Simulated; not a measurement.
# Cl on W(110): change of the work function, part 3 of 4

Wanted: Δφ(θ) for Cl/W(110), starting from the hollow site.

Plane-wave DFT, PBE, built-in PAW.

So far, work function, upper face (eV): step 2 (the clean slab) 4.84; step 3 (37 atoms, coverage 0.111 ML, cell 3x3) 4.64.

## Step 4: The covered slab, k-mesh 6×6×1, coverage 0.25 ML

System of this step: W16Cl (Cl/W(110)). The cell holds 17 atoms: 16 W and 1 Cl. Cell: a = 5.473 Å, b = 5.473 Å, c = 26.954 Å, α = 90.0°, β = 90.0°, γ = 70.5°. Vacuum lies along c.

Another coverage, to see how the dipoles act on each other as their distance changes.

File input.yaml:

```yaml
crystal:
  lattice:
    - [4.468914857, -3.16, 0.0]
    - [4.468914857, 3.16, 0.0]
    - [0.0, 0.0, 26.9540398321]
  atoms:
    - { symbol: W, position: [0.0, 0.0, 0.3339017103] }
    - { symbol: W, position: [0.25, 0.25, 0.4168005056] }
    - { symbol: W, position: [0.0, 0.0, 0.5011045757] }
    - { symbol: W, position: [0.25, 0.25, 0.582434458] }
    - { symbol: W, position: [0.0, 0.5, 0.3339017103] }
    - { symbol: W, position: [0.25, 0.75, 0.4168005056] }
    - { symbol: W, position: [0.0, 0.5, 0.5011045757] }
    - { symbol: W, position: [0.25, 0.75, 0.582434458] }
    - { symbol: W, position: [0.5, 0.0, 0.3339017103] }
    - { symbol: W, position: [0.75, 0.25, 0.4168005056] }
    - { symbol: W, position: [0.5, 0.0, 0.5011045757] }
    - { symbol: W, position: [0.75, 0.25, 0.582434458] }
    - { symbol: W, position: [0.5, 0.5, 0.3339017103] }
    - { symbol: W, position: [0.75, 0.75, 0.4168005056] }
    - { symbol: W, position: [0.5, 0.5, 0.5011045757] }
    - { symbol: W, position: [0.75, 0.75, 0.582434458] }
    - { symbol: Cl, position: [0.42, 0.42, 0.6660982897] }
kpoints:
  mp_grid: { grid: [6, 6, 1] }
hamiltonian:
  xc: pbe
scf:
  occupations: { method: fermi_dirac, width: 0.1 }
  convergence: { dr2_threshold: 1.0e-08 }
efield:
  axis: 3
  dipole_correction: true
  ramp_position: 0.97
  ramp_width: 0.06
relax:
  f_tol: 0.02
  max_steps: 60
  constraints: [{ sites: [0, 1, 4, 5, 8, 9, 12, 13] }]
output:
  dos: { projected: true, e_range: [-8, 4] }
  write_potential: true
  write_density: true
  volumetric_format: npy
  elf: true
```

Started as:

```console
$ dft run input.yaml --threads 4 --pin off --max-ram 16384MiB --backend cpu --events-out ev --progress --plain --runs-dir out
```

Numbers of over 12 decimals in the logs are rounded to 6 here.

The log of the run:

```text
[...]
Crystal: 17 atoms, lattice volume = 761.278 Å³
Basis set: ecut = 420 eV, 14903 PW (Γ), exchange–correlation on 80×80×384 points (8 copies of the dense FFT grid, shifted against one another)
Bands: 139, of which v1, the nominal top of the filled ones, is band 116 counted from 1 (115 counted from 0)
Symmetry: 2 space group operations
[...]
k-points: 13 of 36 (time reversal used)
[...]
SCF iter   1: F=—  HF=-167227.915682 eV  |F-HF|=—  |Δ(HF+E_count)|=         —  Δρ=8.86e-3  dr2=6.95e0  ethr=1.77e-3  p=0.016 e·Å  D=3.88e-3 V/Å  ΔV_dip=-0.10 eV  dr2_dipole=8.69e-2  V_vac-E_F(+/−)=4.95/5.05 eV  ⟨swp⟩=9.3  Hψ=8869  notcnv=0
[...]
SCF iter  11: F=-167227.602623 eV  HF=-167227.602623 eV  |F-HF|=2.15e-9  |Δ(HF+E_count)|=   1.48e-8  Δρ=2.86e-7  dr2=1.28e-9  ethr=4.33e-12  p=-0.019 e·Å  D=-4.58e-3 V/Å  ΔV_dip=0.12 eV  dr2_dipole=1.50e-13  V_vac-E_F(+/−)=5.03/4.90 eV  ⟨swp⟩=10.5  Hψ=11984  notcnv=0
SCF 1 converged in 11 iterations: F = -167227.602623 eV  dr2 = 1.28e-9
[...]
relax step   1: F+E_penalty+E_count = -167227.60262252 eV  Δ(F+E_penalty+E_count) = +0.000e0 eV  max|allowed force component| = 1.327e0 eV/Å  Δτ_max = 0.0000 Å  (11 SCF iters, accepted)
[...]
SCF iter  10: F=-167227.782716 eV  HF=-167227.782716 eV  |F-HF|=8.82e-9  |Δ(HF+E_count)|=   3.74e-8  Δρ=5.67e-7  dr2=4.29e-9  ethr=4.33e-12  p=0.046 e·Å  D=1.08e-2 V/Å  ΔV_dip=-0.29 eV  dr2_dipole=5.44e-12  V_vac-E_F(+/−)=4.61/4.90 eV  ⟨swp⟩=12.5  Hψ=14049  notcnv=0
SCF 2 converged in 10 iterations: F = -167227.782716 eV  dr2 = 4.29e-9
relax step   2: F+E_penalty+E_count = -167227.78271640 eV  Δ(F+E_penalty+E_count) = -1.801e-1 eV  max|allowed force component| = 1.223e0 eV/Å  Δτ_max = 0.1949 Å  (10 SCF iters, accepted)
SCF iter   1: F=—  HF=-167227.901504 eV  |F-HF|=—  |Δ(HF+E_count)|=         —  Δρ=3.72e-3  dr2=2.62e-1  ethr=7.22e-4  p=0.046 e·Å  D=1.08e-2 V/Å  ΔV_dip=-0.29 eV  dr2_dipole=1.03e-1  V_vac-E_F(+/−)=4.59/4.88 eV  ⟨swp⟩=5.7  Hψ=3979  notcnv=0
[...]
SCF iter   9: F=-167227.883092 eV  HF=-167227.883092 eV  |F-HF|=1.39e-8  |Δ(HF+E_count)|=   4.65e-8  Δρ=8.12e-7  dr2=9.55e-9  ethr=4.33e-12  p=0.072 e·Å  D=1.72e-2 V/Å  ΔV_dip=-0.46 eV  dr2_dipole=5.34e-11  V_vac-E_F(+/−)=4.44/4.90 eV  ⟨swp⟩=11.0  Hψ=15322  notcnv=0
SCF 3 converged in 9 iterations: F = -167227.883092 eV  dr2 = 9.55e-9
[...]
relax step   3: F+E_penalty+E_count = -167227.88309162 eV  Δ(F+E_penalty+E_count) = -1.004e-1 eV  max|allowed force component| = 3.144e-1 eV/Å  Δτ_max = 0.1187 Å  (9 SCF iters, accepted)
[...]
relax step   4: F+E_penalty+E_count = -167227.89164325 eV  Δ(F+E_penalty+E_count) = -8.552e-3 eV  max|allowed force component| = 5.414e-2 eV/Å  Δτ_max = 0.0285 Å  (8 SCF iters, accepted)
SCF iter   1: F=—  HF=-167227.891494 eV  |F-HF|=—  |Δ(HF+E_count)|=         —  Δρ=2.73e-4  dr2=1.73e-3  ethr=4.14e-6  p=0.069 e·Å  D=1.63e-2 V/Å  ΔV_dip=-0.44 eV  dr2_dipole=2.94e-4  V_vac-E_F(+/−)=4.46/4.90 eV  ⟨swp⟩=2.4  Hψ=2893  notcnv=0
[...]
SCF iter   7: F=-167227.892062 eV  HF=-167227.892062 eV  |F-HF|=7.71e-9  |Δ(HF+E_count)|=   5.06e-8  Δρ=3.64e-7  dr2=1.66e-9  ethr=4.33e-12  p=0.069 e·Å  D=1.64e-2 V/Å  ΔV_dip=-0.44 eV  dr2_dipole=1.12e-10  V_vac-E_F(+/−)=4.46/4.90 eV  ⟨swp⟩=12.2  Hψ=13707  notcnv=0
SCF 5 converged in 7 iterations: F = -167227.892062 eV  dr2 = 1.66e-9
relax step   5: F+E_penalty+E_count = -167227.89206218 eV  Δ(F+E_penalty+E_count) = -4.189e-4 eV  max|allowed force component| = 1.655e-2 eV/Å  Δτ_max = 0.0062 Å  (7 SCF iters, accepted)
[...]
SCF converged after 7 iterations
Free energy (F): -167227.892062 eV
[...]
Internal energy: -167227.508163 eV  (E = F + TS)
E sigma→0 (E₀):  -167227.700113 eV
Entropy (-TS):   -0.383899 eV (-22.582 meV/atom)
Fermi energy:    4.784114 eV
Dipole field:    D = 0.016422 V/Å  (p = 0.069089 e·Å, saw-weighted, corrected)
Work function:   Φ+ = 4.4571 eV   Φ− = 4.8998 eV
[...]
--- Forces (eV/Å), atoms counted from 1 ---
  atom   1  W      0.00550444     0.00000000     0.35913747
  atom   2  W      0.08089895    -0.00000000    -0.42929768
  atom   3  W      0.00509850     0.00000000    -0.00356691
  atom   4  W     -0.01654976    -0.00000000    -0.00427311
  atom   5  W     -0.00237659    -0.00032832     0.39111228
  atom   6  W     -0.02415025     0.01687092    -0.27316230
  atom   7  W     -0.00302604     0.00087650     0.00406082
  atom   8  W     -0.00023631     0.00455100     0.00411929
  atom   9  W     -0.00237659     0.00032832     0.39111228
  atom  10  W     -0.02415025    -0.01687092    -0.27316230
  atom  11  W     -0.00302604    -0.00087650     0.00406082
  atom  12  W     -0.00023631    -0.00455100     0.00411929
  atom  13  W     -0.03824152     0.00000000     0.26453454
  atom  14  W      0.00312739     0.00000000    -0.44504546
  atom  15  W      0.00016284     0.00000000     0.00475105
  atom  16  W      0.01602925    -0.00000000     0.00433367
  atom  17  Cl     0.00355494    -0.00000000    -0.00282527
  max |Σ_I F_I| component: 8.50e-6 eV/Å
--- Band table (eV; the first three rows and the last of 13) ---
  k-point 0: bands = [... 112 lower, 5.3843, 5.4076, 5.5428, 5.5799, 5.5918, 5.8733, 5.9056, 6.3098, ... 19 higher]
  k-point 1: bands = [... 112 lower, 4.8756, 4.9878, 5.0630, 5.2243, 5.7292, 5.8819, 5.9724, 6.0779, ... 19 higher]
  k-point 2: bands = [... 112 lower, 4.2592, 4.4583, 4.6289, 4.8478, 4.9861, 5.2253, 5.4530, 5.7596, ... 19 higher]
  k-point 12: bands = [... 112 lower, 4.0023, 4.0576, 4.1437, 4.2259, 4.2648, 4.3716, 4.4801, 4.7055, ... 19 higher]
--- Relaxed structure (5 steps of the walk, 5 accepted, 0 SCFs on fresh bases) ---
  F+E_penalty+E_count = -167227.89206218 eV   max|allowed force component| = 1.655e-2 eV/Å
  atoms:
    - { symbol: W, position: [0.0, 0.0, 0.3339017103] }
    - { symbol: W, position: [0.250000, 0.250000, 0.4168005056] }
    - { symbol: W, position: [0.00192508, 0.00192508, 0.500353] }
    - { symbol: W, position: [0.242266, 0.242266, 0.583659] }
    - { symbol: W, position: [-8.326672684688674e-17, 0.5, 0.3339017103] }
    - { symbol: W, position: [0.250000, 0.75, 0.4168005056] }
    - { symbol: W, position: [0.00110279, 0.499647, 0.501309] }
    - { symbol: W, position: [0.255808, 0.752975, 0.583112] }
    - { symbol: W, position: [0.5, -8.326672684688674e-17, 0.3339017103] }
    - { symbol: W, position: [0.75, 0.250000, 0.4168005056] }
    - { symbol: W, position: [0.499647, 0.00110279, 0.501309] }
    - { symbol: W, position: [0.752975, 0.255808, 0.583112] }
    - { symbol: W, position: [0.500000, 0.500000, 0.3339017103] }
    - { symbol: W, position: [0.750000, 0.750000, 0.4168005056] }
    - { symbol: W, position: [0.499901, 0.499901, 0.500905] }
    - { symbol: W, position: [0.755123, 0.755123, 0.580714] }
    - { symbol: Cl, position: [0.416180, 0.416180, 0.655388] }
```

It took 4.1 min on 4 threads of Arm Neoverse V1, shared host; peak memory 2.9 GiB.

Relaxation path:

```tsv
step	energy less that of the first step (eV)	largest force component (eV/Å)
1	0.0000	1.3274
2	-0.1801	1.2233
3	-0.2805	0.3144
4	-0.2890	0.0541
5	-0.2894	0.0165
```

The run keeps the 2 symmetry operations that it works with, so distortions that break them were not tested.

The atoms that moved most (Å):

```tsv
atom	dx	dy	dz	length
Cl17	-0.034	0.000	-0.289	0.291
W4	-0.069	0.000	0.033	0.077
W16	0.046	0.000	-0.046	0.065
W8	0.039	-0.009	0.018	0.044
W12	0.039	0.009	0.018	0.044
W3	0.017	0.000	-0.020	0.027
W11	0.003	0.005	0.006	0.008
W7	0.003	-0.005	0.006	0.008
```

The relaxed structure:

```
W Cl
1.0
     4.46891   -3.16000    0.00000
     4.46891    3.16000    0.00000
     0.00000    0.00000   26.95404
W Cl
16 1
Direct
  0.00000 0.00000 0.33390
  0.25000 0.25000 0.41680
  0.00193 0.00193 0.50035
  0.24227 0.24227 0.58366
  0.00000 0.50000 0.33390
  0.25000 0.75000 0.41680
  0.00110 0.49965 0.50131
  0.25581 0.75297 0.58311
  0.50000 0.00000 0.33390
  0.75000 0.25000 0.41680
  0.49965 0.00110 0.50131
  0.75297 0.25581 0.58311
  0.50000 0.50000 0.33390
  0.75000 0.75000 0.41680
  0.49990 0.49990 0.50090
  0.75512 0.75512 0.58071
  0.41618 0.41618 0.65539
```

Numbers from this step:

```
energy at zero smearing        : -167227.7001 eV
work function, upper face      : 4.457 eV
work function, lower face      : 4.900 eV
dipole along the normal        : 0.06909 e·Å
step between the vacuum levels : -0.4426 eV
```

The density of states has structure finer than the step of the table below, so its rows give means over 0.25 eV, whole bins alone (the curve runs from -8 to 1.98 eV). Peaks (eV: height): -3.070: 37.1, -2.920: 36.2, -2.740: 26.3, -2.560: 35.5, -2.500: 25.4, -2.020: 33.3, -1.470: 25.8.

Table of density of states by energy, zero at the Fermi level; means over each step:

energy (eV), density of states (states/eV a cell) and a bar:
```
    -7.75        1.2 
    -7.50        2.4 ##
    -7.25        2.3 #
    -7.00        3.0 ##
    -6.75        2.5 ##
    -6.50        6.3 ######
    -6.25        6.1 ######
    -6.00       10.0 ###########
    -5.75       13.6 ###############
    -5.50       11.4 #############
    -5.25       11.7 #############
    -5.00       11.9 #############
    -4.75       12.7 ##############
    -4.50       18.2 #####################
    -4.25       15.2 #################
    -4.00       12.3 ##############
    -3.75       10.5 ###########
    -3.50        9.2 ##########
    -3.25       20.4 ########################
    -3.00       25.7 ##############################
    -2.75       20.2 #######################
    -2.50       22.8 ##########################
    -2.25       18.1 #####################
    -2.00       22.6 ##########################
    -1.75       19.5 ######################
    -1.50       21.2 ########################
    -1.25       13.9 ################
    -1.00       12.6 ##############
    -0.75       11.4 ############
    -0.50       11.8 #############
    -0.25       10.6 ############
     0.00       12.2 ##############
     0.25       11.9 #############
     0.50       12.1 #############
     0.75       13.7 ###############
     1.00       16.6 ###################
     1.25       17.4 ####################
     1.50       20.2 #######################
     1.75       18.6 #####################
```

Projected DOS per atom over height of the atomic layer and energy from the Fermi level. Layers: W4 W4 W4 W4 Cl from below.

Ten even steps from '_' (0.04 states/eV) to '@' (3.22 states/eV), each cell a mean:
```
--------__
--------__
--::::::__
::....::__
::....::__
::....::__
--....::__
==::::--__
==----==__
--------__
======--__
::====::__
....::..__
..::::::::
::----::..
..--::..::
..::::..**
__......@@
________++
________..
__________
__________
```
Columns: height of the atomic layer (Å) from 9 to 17.7 (not evenly spaced); rows upwards: energy from the Fermi level (eV) from -7.96 to 1.95.

ELF in the ca plane at fractional y = 0.000, with atoms of W within 0.2 Å of it. It is the smooth field of the valence electrons, not physical close to the nuclei.

Values, 8 rows by 16 columns, each cell a mean:
```
0.58 0.39 0.37 0.38 0.48 0.49 0.37 0.40 0.46 0.16 0.01 0.00 0.00 0.00 0.00 0.00
0.37 0.39 0.37 0.43 0.35 0.34 0.41 0.44 0.45 0.09 0.00 0.00 0.00 0.00 0.00 0.00
0.43 0.36 0.36 0.41 0.35 0.36 0.38 0.40 0.33 0.04 0.00 0.00 0.00 0.00 0.00 0.00
0.48 0.42 0.39 0.38 0.49 0.49 0.37 0.39 0.29 0.03 0.00 0.00 0.00 0.00 0.00 0.00
0.58 0.39 0.37 0.38 0.48 0.49 0.37 0.40 0.38 0.05 0.00 0.00 0.00 0.00 0.00 0.00
0.37 0.39 0.37 0.43 0.35 0.35 0.44 0.43 0.47 0.11 0.01 0.00 0.00 0.00 0.00 0.00
0.43 0.36 0.36 0.41 0.36 0.36 0.44 0.42 0.48 0.16 0.01 0.00 0.00 0.00 0.00 0.00
0.48 0.42 0.39 0.38 0.48 0.48 0.38 0.40 0.46 0.18 0.01 0.00 0.00 0.00 0.00 0.00
```
Columns run along c (16.0 Å, from fractional 0.32 to 0.92 of the cell), rows up along a (5.5 Å). Atoms in or near the plane, at fractional coordinates: W at (0.33, 0.00), W at (0.50, 0.00), W at (0.33, 0.50), W at (0.50, 0.50).

Valence density in the ca plane at fractional y = 0.000, with atoms of W within 0.2 Å of it. It is the smooth field of the valence electrons, not physical close to the nuclei.

Ten steps, logarithmic in the rise over the least value, from '0' (0.0 e/Å³) to '9' (5.1 e/Å³), each cell a mean:
```
99975444444799985444332210000000000000000000
88864444444578864444433210000000000000000000
56544444444456544444443210000000000000000000
44444444444444444444443210000000000000000000
56544444444456654444443210000000000000000000
89864444444578875444432110000000000000000000
99975444444699986444332110000000000000000000
99985443344799996444332110000000000000000000
99974444444689985444433210000000000000000000
77654444444467754444443210000000000000000000
45444444444445544445543210000000000000000000
55444444444445544444443210000000000000000000
77654444444467754444443210000000000000000000
99974444444699985444433210000000000000000000
99985443444799996443332210000000000000000000
```
Columns run along c (16.0 Å, from fractional 0.32 to 0.92 of the cell), rows up along a (5.5 Å). Atoms in or near the plane, at fractional coordinates: W at (0.33, 0.00), W at (0.50, 0.00), W at (0.33, 0.50), W at (0.50, 0.50).

Electrostatic potential energy in the ca plane at fractional y = 0.000, with atoms of W within 0.2 Å of it. With pseudopotentials it is smooth inside the atoms' cores, unlike the true potential.

Values in eV, 8 rows by 16 columns, each cell a mean:
```
-49 -10   4   3 -34 -35   3   5   8   9   9   9   9   9   9   9
 -6   3   2   4  -2  -2   4   2   8   9   9   9   9   9   9   9
-16   1   2   4  -9 -10   3   3   8   9   9   9   9   9   9   9
-56 -14   4   3 -40 -43   2   5   8   9   9   9   9   9   9   9
-49 -10   4   3 -33 -36   3   4   8   9   9   9   9   9   9   9
 -6   3   2   4  -2  -3   4   1   7   9   9   9   9   9   9   9
-16   1   2   4 -10 -10   4   2   8   9   9   9   9   9   9   9
-56 -14   4   3 -41 -42   3   5   9   9   9   9   9   9   9   9
```
Columns run along c (16.0 Å, from fractional 0.32 to 0.92 of the cell; values clipped at the 3rd and 97th percentile), rows up along a (5.5 Å). Atoms in or near the plane, at fractional coordinates: W at (0.33, 0.00), W at (0.50, 0.00), W at (0.33, 0.50), W at (0.50, 0.50).

The relaxation took 5 steps and lowered the energy by 0.29 eV; the largest force on the free atoms ends at 0.017 eV/Å.

By hand: a sheet of dipoles makes a step −p/(ε₀A) in the electron's potential. With e/ε₀ = 180.95 V·Å, p = 0.06909 e·Å and A = 28.24 Å², that is −180.95 × (0.06909) / 28.24 = -0.443 eV, and the two vacuum levels of the run differ by -0.443 eV.

The covered face has 4.46 eV, -0.39 eV against the clean one; the bare back face has moved by +0.00 eV, a measure of how thin the slab is.

## Step 5: Adsorbate added, k-mesh 6×6×1, coverage 0.5 ML

System of this step: W8Cl (Cl/W(110)). The cell holds 18 atoms: 16 W and 2 Cl. Cell: a = 5.473 Å, b = 5.473 Å, c = 26.954 Å, α = 90.0°, β = 90.0°, γ = 70.5°. Vacuum lies along c.

Another coverage, to see how the dipoles act on each other as their distance changes.

Changes to input.yaml since step 4:

```diff
@@ -23,2 +23,3 @@
     - { symbol: Cl, position: [0.42, 0.42, 0.6660982897] }
+    - { symbol: Cl, position: [0.92, 0.42, 0.6660982897] }
 kpoints:
```

The log of the run:

```text
[...]
Crystal: 18 atoms, lattice volume = 761.278 Å³
Basis set: ecut = 420 eV, 14903 PW (Γ), exchange–correlation on 80×80×384 points (8 copies of the dense FFT grid, shifted against one another)
Bands: 143, of which v1, the nominal top of the filled ones, is band 119 counted from 1 (118 counted from 0)
Symmetry: 2 space group operations
[...]
- { symbol: W, position: [0.500000, 0.500000, 0.3339017103] }
    - { symbol: W, position: [0.750000, 0.750000, 0.4168005056] }
    - { symbol: W, position: [0.501219, 0.499877, 0.501302] }
    - { symbol: W, position: [0.764828, 0.757937, 0.582360] }
    - { symbol: Cl, position: [0.402707, 0.443666, 0.653936] }
    - { symbol: Cl, position: [0.902707, 0.443666, 0.653936] }
[key lines of the parts left out:]
SCF converged after 7 iterations
Free energy (F): -168308.754044 eV
Fermi energy:    5.160089 eV
Dipole field:    D = 0.025159 V/Å  (p = 0.105846 e·Å, saw-weighted, corrected)
Work function:   Φ+ = 4.2104 eV   Φ− = 4.8885 eV
```

The job ended after 8.2 min (4 threads; peak memory 3.5 GiB).

(Part 3 of 4 ends here.)

[Logs are printed without paths, hosts, clocks, repeated set-up lines and the standing remarks that a program may print on its own settings, such as how far it seeks lower states.]

[Hosts, paths, dates, database ids (printed as entryN), source tags and the programs' standing remarks are cut or masked in the printed files.]

[Maps of the electrostatic potential energy from the program leave out the sawtooth potential of an applied field or a dipole correction, so their vacuum need not be flat; planar profiles and work functions include it.]
